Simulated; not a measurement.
# Current across vacuum gaps: Os(0001) / 4.0 Å vacuum / Os(0001) and others, part 2 of 2

Wanted: the decay constant and apparent barrier from a series of gaps about Os(0001) / 4.0 Å vacuum / Os(0001).

unnamed code; plane-wave DFT, PBE, PAW files; density and current solved under bias between two reservoirs (Landauer), atoms on ideal sites; PAW set soft_1.

So far. Step 2 (Gap of 4.0 Å): I/V at 0.4 V is 0.2088 G0 per cell. The conductance at 0 V is 1.3 times that: the 0 V transmission averaged over ±0.2 eV is 0.25; the step from there to 0.21 is the change of the transmission under bias.

### 3. The sweep at 5.5 Å, gap 5.5 A, plane to plane

The gap changes to 5.5 Å.

The cell differs from the one that the last finished run ended in (c 65.517 → 67.017 Å).

The input, input.yaml:

```yaml
crystal:
  lattice:
    - [2.7341, 0.0, 0.0]
    - [-1.36705, 2.3678000565, 0.0]
    - [0.0, 0.0, 67.0167]
  atoms:
    - { symbol: Os, position: [0.3333333333, 0.6666666667, 0.104451577] }
    - { symbol: Os, position: [0.6666666667, 0.3333333333, 0.1366801111] }
    - { symbol: Os, position: [0.3333333333, 0.6666666667, 0.1689086452] }
    - { symbol: Os, position: [0.6666666667, 0.3333333333, 0.2011371792] }
    - { symbol: Os, position: [0.3333333333, 0.6666666667, 0.2333657133] }
    - { symbol: Os, position: [0.6666666667, 0.3333333333, 0.2655942474] }
    - { symbol: Os, position: [0.3333333333, 0.6666666667, 0.2978227815] }
    - { symbol: Os, position: [0.6666666667, 0.3333333333, 0.3300513156] }
    - { symbol: Os, position: [0.3333333333, 0.6666666667, 0.3622798496] }
    - { symbol: Os, position: [0.6666666667, 0.3333333333, 0.3945083837] }
    - { symbol: Os, position: [0.3333333333, 0.6666666667, 0.4267369178] }
    - { symbol: Os, position: [0.6666666667, 0.3333333333, 0.4589654519] }
    - { symbol: Os, position: [0.6666666667, 0.3333333333, 0.5410345481] }
    - { symbol: Os, position: [0.3333333333, 0.6666666667, 0.5732630822] }
    - { symbol: Os, position: [0.6666666667, 0.3333333333, 0.6054916163] }
    - { symbol: Os, position: [0.3333333333, 0.6666666667, 0.6377201504] }
    - { symbol: Os, position: [0.6666666667, 0.3333333333, 0.6699486844] }
    - { symbol: Os, position: [0.3333333333, 0.6666666667, 0.7021772185] }
    - { symbol: Os, position: [0.6666666667, 0.3333333333, 0.7344057526] }
    - { symbol: Os, position: [0.3333333333, 0.6666666667, 0.7666342867] }
    - { symbol: Os, position: [0.6666666667, 0.3333333333, 0.7988628208] }
    - { symbol: Os, position: [0.3333333333, 0.6666666667, 0.8310913548] }
    - { symbol: Os, position: [0.6666666667, 0.3333333333, 0.8633198889] }
    - { symbol: Os, position: [0.3333333333, 0.6666666667, 0.895548423] }
kpoints:
  mp_grid: { grid: [8, 8, 1] }
hamiltonian:
  xc: pbe
  pseudopotentials: { kind: paw, paw: { folder: soft_1 } }
scf:
  occupations: { method: fermi_dirac, width: 0.1 }
  max_iter: 80
output:
  current_voltage:
    leads: [[5, 7], [17, 19]]
    bias: [0.4, 0.8]
    kmesh: [18, 18]
    de: 0.036
    electrode_ends: [11, 12]
  write_potential: true
  write_density: true
  volumetric_format: npy
```

Run with:

```sh
$ dft run input.yaml --threads 4 --pin off --max-ram 15360MiB --backend cpu --events-out ev --progress --plain --runs-dir out
```

Numbers of over 12 decimals in the logs are rounded to 6 here.

Output:

```text
[...]
Crystal: 24 atoms, lattice volume = 433.853 Å³
Basis set: ecut = 420 eV, 8545 PW (Γ)
Bands: 231, of which v1, the nominal top of the filled ones, is band 192 counted from 1 (191 counted from 0)
Symmetry: 12 space group operations
[...]
k-points: 10 of 64 (time reversal used)
[...]
SCF iter   1: F=—  HF=-273262.164534 eV  |F-HF|=—  |Δ(HF+E_count)|=         —  Δρ=5.41e-2  dr2=4.40e1  ethr=3.10e-3  ⟨swp⟩=7.3  Hψ=9265  notcnv=0  defer=17
[...]
SCF iter  12: F=-273257.639774 eV  HF=-273257.639774 eV  |F-HF|=9.20e-9  |Δ(HF+E_count)|=   3.48e-8  Δρ=1.74e-6  dr2=1.08e-8  ethr=2.60e-11  ⟨swp⟩=8.9  Hψ=6517  notcnv=0
SCF 1 converged in 12 iterations: F = -273257.639774 eV  dr2 = 1.08e-8
[...]
bias +0 V, iteration  1: dr2 2.09e-1 eV, mean Fermi level 18.9125 eV
bias +0 V, iteration  2: dr2 7.92e-3 eV, mean Fermi level 18.9139 eV
bias +0 V, iteration  3: dr2 9.60e-4 eV, mean Fermi level 18.9147 eV
bias +0 V, iteration  4: dr2 8.40e-5 eV, mean Fermi level 18.9150 eV
bias +0 V, iteration  5: dr2 6.47e-6 eV, mean Fermi level 18.9151 eV
bias +0 V, iteration  6: dr2 3.83e-7 eV, mean Fermi level 18.9152 eV
bias +0 V, iteration  7: dr2 3.14e-8 eV, mean Fermi level 18.9152 eV
bias +0.4 V, iteration  1: dr2 1.95e2 eV, mean Fermi level 18.9274 eV
bias +0.4 V, iteration  2: dr2 4.81e1 eV, mean Fermi level 18.9189 eV
bias +0.4 V, iteration  3: dr2 3.12e-1 eV, mean Fermi level 18.9163 eV
bias +0.4 V, iteration  4: dr2 2.34e-2 eV, mean Fermi level 18.9158 eV
bias +0.4 V, iteration  5: dr2 8.59e-4 eV, mean Fermi level 18.9157 eV
bias +0.4 V, iteration  6: dr2 2.47e-5 eV, mean Fermi level 18.9153 eV
bias +0.4 V, iteration  7: dr2 8.76e-6 eV, mean Fermi level 18.9153 eV
bias +0.4 V, iteration  8: dr2 1.73e-6 eV, mean Fermi level 18.9153 eV
bias +0.4 V, iteration  9: dr2 1.66e-7 eV, mean Fermi level 18.9153 eV
bias +0.4 V, iteration 10: dr2 1.00e-8 eV, mean Fermi level 18.9153 eV
bias +0.8 V, iteration  1: dr2 1.99e-1 eV, mean Fermi level 18.9157 eV
bias +0.8 V, iteration  2: dr2 2.89e-2 eV, mean Fermi level 18.9154 eV
bias +0.8 V, iteration  3: dr2 1.95e-3 eV, mean Fermi level 18.9153 eV
bias +0.8 V, iteration  4: dr2 1.12e-4 eV, mean Fermi level 18.9152 eV
bias +0.8 V, iteration  5: dr2 1.96e-5 eV, mean Fermi level 18.9152 eV
bias +0.8 V, iteration  6: dr2 5.84e-7 eV, mean Fermi level 18.9152 eV
bias +0.8 V, iteration  7: dr2 8.04e-8 eV, mean Fermi level 18.9152 eV
transmission: 171 of 1702 steps passed
transmission: 341 of 1702 steps passed
[...]
transmission: 1702 of 1702 steps passed
[...]
SCF converged after 12 iterations
Free energy (F): -273257.639774 eV
[...]
Internal energy: -273257.105247 eV  (E = F + TS)
E sigma→0 (E₀):  -273257.372511 eV
Entropy (-TS):   -0.534527 eV (-22.272 meV/atom)
Fermi energy:    18.905358 eV
[...]
--- Band table (eV; the first three rows and the last of 10) ---
  k-point 0: bands = [... 188 lower, 17.5253, 17.5253, 17.5253, 17.5477, 17.8439, 17.8439, 17.8440, 17.8440, ... 35 higher]
  k-point 1: bands = [... 188 lower, 17.2473, 17.2473, 17.3905, 17.3905, 17.4769, 17.5397, 17.5451, 17.5969, ... 35 higher]
  k-point 2: bands = [... 188 lower, 18.1165, 18.1165, 18.1716, 18.1972, 18.2444, 18.2831, 18.4681, 18.4681, ... 35 higher]
  k-point 9: bands = [... 188 lower, 19.8599, 19.8812, 19.8903, 19.9083, 20.2663, 20.2665, 20.3153, 20.3159, ... 35 higher]
--- Current–voltage curve ---
[...]
electrodes : end at 30.76 and 36.26 Å
  density    : 256 bands, filled at a thermal energy of 1.000e-1 eV; current at 300 K
[...]
+0.8     1.7973e-6           1.6106e-6            1.8012e-6      3.8863e-10     +0.778           1.05e-2           58.1   7
  At 0 V the conductance is 3.0591e-6 S, 4.7254e13 S/m².
```

It took 8.8 min on 4 threads of Arm Neoverse V1, shared host; peak memory 2.7 GiB; 28 min of CPU time.

Numbers from this step:

```yaml
free_energy: -273257.6398 eV
energy_at_zero_smearing: -273257.3725 eV
fermi_energy: 18.91 eV
conductance_at_0_v: 4.73e13 S/m²
conductance_at_0_v_per_cell: 0.03948 G₀
current_at_0p4_v: 8.31e-7 A
voltage_drop_at_0p4_v: 0.3809 V
current_at_0p8_v: 1.80e-6 A
voltage_drop_at_0p8_v: 0.7781 V
i_v_at_the_lowest_positive_bias_per_cell: 0.02682 G₀
```

Cell area 6.474 Å². Current through one cell, I against bias:

| bias (V) | current through one cell, I (μA) |
| --- | --- |
| 0.000 | 0 |
| 0.400 | 0.831 |
| 0.800 | 1.80 |

Curves for up to five of the biases; the window between the two Fermi levels is ±V/2. Transmission per spin, zone mean against energy, zero at the mean Fermi level; read off at these points:

| energy (eV) | 0 V | 0.4 V | 0.8 V |
| --- | --- | --- | --- |
| -0.684 | - | - | 0.0345 |
| -0.648 | - | - | 0.0479 |
| -0.612 | - | - | 0.0539 |
| -0.576 | - | - | 0.0555 |
| -0.540 | - | - | 0.0575 |
| -0.504 | - | - | 0.0375 |
| -0.468 | - | 0.0637 | 0.0333 |
| -0.432 | - | 0.0546 | 0.0317 |
| -0.396 | - | 0.0470 | 0.0364 |
| -0.360 | - | 0.0434 | 0.0452 |
| -0.324 | - | 0.0391 | 0.0619 |
| -0.288 | 0.0374 | 0.0364 | 0.0460 |
| -0.252 | 0.0542 | 0.0376 | 0.0397 |
| -0.216 | 0.0376 | 0.0352 | 0.0368 |
| -0.180 | 0.0701 | 0.0310 | 0.0339 |
| -0.144 | 0.0645 | 0.0260 | 0.0317 |
| -0.108 | 0.0332 | 0.0242 | 0.0299 |
| -0.072 | 0.0323 | 0.0261 | 0.0286 |
| -0.036 | 0.0361 | 0.0260 | 0.0265 |
| 0.000 | 0.0408 | 0.0294 | 0.0241 |
| 0.036 | 0.0434 | 0.0336 | 0.0216 |
| 0.072 | 0.0433 | 0.0315 | 0.0199 |
| 0.108 | 0.0251 | 0.0252 | 0.0217 |
| 0.144 | 0.0200 | 0.0221 | 0.0263 |
| 0.180 | 0.0182 | 0.0193 | 0.0299 |
| 0.216 | 0.0168 | 0.0175 | 0.0245 |
| 0.252 | 0.0157 | 0.0165 | 0.0212 |
| 0.288 | 0.0160 | 0.0157 | 0.0160 |
| 0.324 | - | 0.0151 | 0.0162 |
| 0.360 | - | 0.0145 | 0.0161 |
| 0.396 | - | 0.0182 | 0.0157 |
| 0.432 | - | 0.0157 | 0.0146 |
| 0.468 | - | 0.0145 | 0.0141 |
| 0.504 | - | - | 0.0143 |
| 0.540 | - | - | 0.0140 |
| 0.576 | - | - | 0.0128 |
| 0.612 | - | - | 0.0115 |
| 0.648 | - | - | 0.0112 |
| 0.684 | - | - | 0.0130 |

Table of open channels of the leads at 0 V, zone mean by energy, zero at the Fermi level:

| energy (eV) | channels left | channels right |
| --- | --- | --- |
| -0.288 | 1.23 | 1.23 |
| -0.252 | 1.23 | 1.23 |
| -0.216 | 1.23 | 1.23 |
| -0.180 | 1.23 | 1.23 |
| -0.144 | 1.23 | 1.23 |
| -0.108 | 1.21 | 1.21 |
| -0.072 | 1.28 | 1.28 |
| -0.036 | 1.28 | 1.28 |
| 0.000 | 1.19 | 1.19 |
| 0.036 | 1.23 | 1.23 |
| 0.072 | 1.23 | 1.23 |
| 0.108 | 1.26 | 1.26 |
| 0.144 | 1.21 | 1.21 |
| 0.180 | 1.21 | 1.21 |
| 0.216 | 1.21 | 1.21 |
| 0.252 | 1.21 | 1.21 |
| 0.288 | 1.21 | 1.21 |

Hartree potential energy less that at 0 V, planar mean against z:

| z (Å) | 0.4 V (eV) | 0.8 V (eV) |
| --- | --- | --- |
| 2 | 0.0759 | 0.153 |
| 4 | 0.152 | 0.305 |
| 6 | 0.201 | 0.402 |
| 8 | 0.201 | 0.401 |
| 10 | 0.201 | 0.401 |
| 12 | 0.200 | 0.399 |
| 14 | 0.199 | 0.398 |
| 16 | 0.198 | 0.396 |
| 18 | 0.196 | 0.394 |
| 20 | 0.193 | 0.391 |
| 22 | 0.189 | 0.390 |
| 24 | 0.185 | 0.388 |
| 26 | 0.184 | 0.386 |
| 28 | 0.188 | 0.390 |
| 30 | 0.188 | 0.386 |
| 32 | 0.176 | 0.358 |
| 34 | -0.0607 | -0.140 |
| 36 | -0.188 | -0.389 |
| 38 | -0.184 | -0.388 |
| 40 | -0.187 | -0.388 |
| 42 | -0.190 | -0.388 |
| 44 | -0.192 | -0.388 |
| 46 | -0.193 | -0.388 |
| 48 | -0.194 | -0.389 |
| 50 | -0.197 | -0.393 |
| 52 | -0.198 | -0.396 |
| 54 | -0.199 | -0.399 |
| 56 | -0.200 | -0.400 |
| 58 | -0.201 | -0.401 |
| 60 | -0.200 | -0.400 |
| 62 | -0.186 | -0.371 |
| 64 | -0.117 | -0.233 |
| 66 | -0.0404 | -0.0796 |

I/V at 0.4 V is 0.02682 G0 per cell, against 0.2088 at 4 Å. The conductance at 0 V is 1.5 times that: the 0 V transmission averaged over ±0.2 eV is 0.039; the step from there to 0.027 is the change of the transmission under bias.

By hand for the two widest gaps: β = ln(0.209/0.0268) / (5.5 − 4) Å = 1.37 Å⁻¹, and ħ²β²/8m = 0.9525 eV Å² × β² = 1.78 eV.

### 4. Differences of the sweep at 4.0 Å

This step: plane-wave DFT, PBE, PAW files; density and current solved under bias between two reservoirs (Landauer), differences of the sweep; PAW set soft_1.

dI/dV by differences against bias:

| bias (V) | dI/dV by differences (G0 a cell) |
| --- | --- |
| 0.200 | 0.209 |
| 0.600 | 0.221 |

### 5. Differences of the sweep at 5.5 Å

The dI/dV by differences by bias:

| bias (V) | dI/dV by differences (G0 a cell) |
| --- | --- |
| 0.200 | 0.0268 |
| 0.600 | 0.0312 |

### 6. Fit against the gap

This step: plane-wave DFT, PBE, PAW files; density and current solved under bias between two reservoirs (Landauer), atoms on ideal sites; fit of ln against the gap; PAW set soft_1.

The conductance at 0 V by gap:

| gap (Å) | conductance at 0 V (S/m²) |
| --- | --- |
| 4.000 | 3.2e14 |
| 5.500 | 4.7e13 |

Table of current at 0.8 V by gap:

| gap (Å) | current at 0.8 V (μA) |
| --- | --- |
| 4.000 | 13.3 |
| 5.500 | 1.80 |

### 7. Results

| Quantity | Value |
| --- | --- |
| I/V at 0.4 V, gap 4 Å | 0.2088 G0 per cell |
| I/V at 0.4 V, gap 5.5 Å | 0.02682 G0 per cell |
| decay constant β between the two widest gaps | 1.37 Å⁻¹ |
| apparent barrier ħ²β²/8m from the widest gaps | 1.78 eV |

Between the two widest gaps the current (at 0.4 V) falls by a factor of 3.9 per ångström (β = 1.4 Å⁻¹), an apparent barrier of 1.8 eV. The gaps are counted from plane to plane of nuclei. That is far under a work function; overlap of the surface potentials can't be assumed to explain it, and resonant states of the two faces may carry the current. The conductance at 0 V is 1.3 times I/V at 4 Å and 1.5 times I/V at 5.5 Å. At 5.5 Å the 0 V transmission averaged over ±0.2 eV is 0.039; the step from there to 0.027 is the change of the transmission under bias. The decay is taken from the current. At 0.8 V the share of the bias that falls between the cuts in the two leads rises from 80 % at 4 Å to 97.3 % at 5.5 Å. On every other k-point the current at 5.5 Å differs by up to 19 % (at 0.4 V), so the mesh isn't converged. Spin-orbit coupling is left out, which matters for Os.

[Logs are printed without paths, hosts, clocks, repeated set-up lines and the standing remarks that a program may print on its own settings, such as how far it seeks lower states.]

[Hosts, paths, dates, database ids (printed as entryN), source tags and the programs' standing remarks are cut or masked in the printed files.]
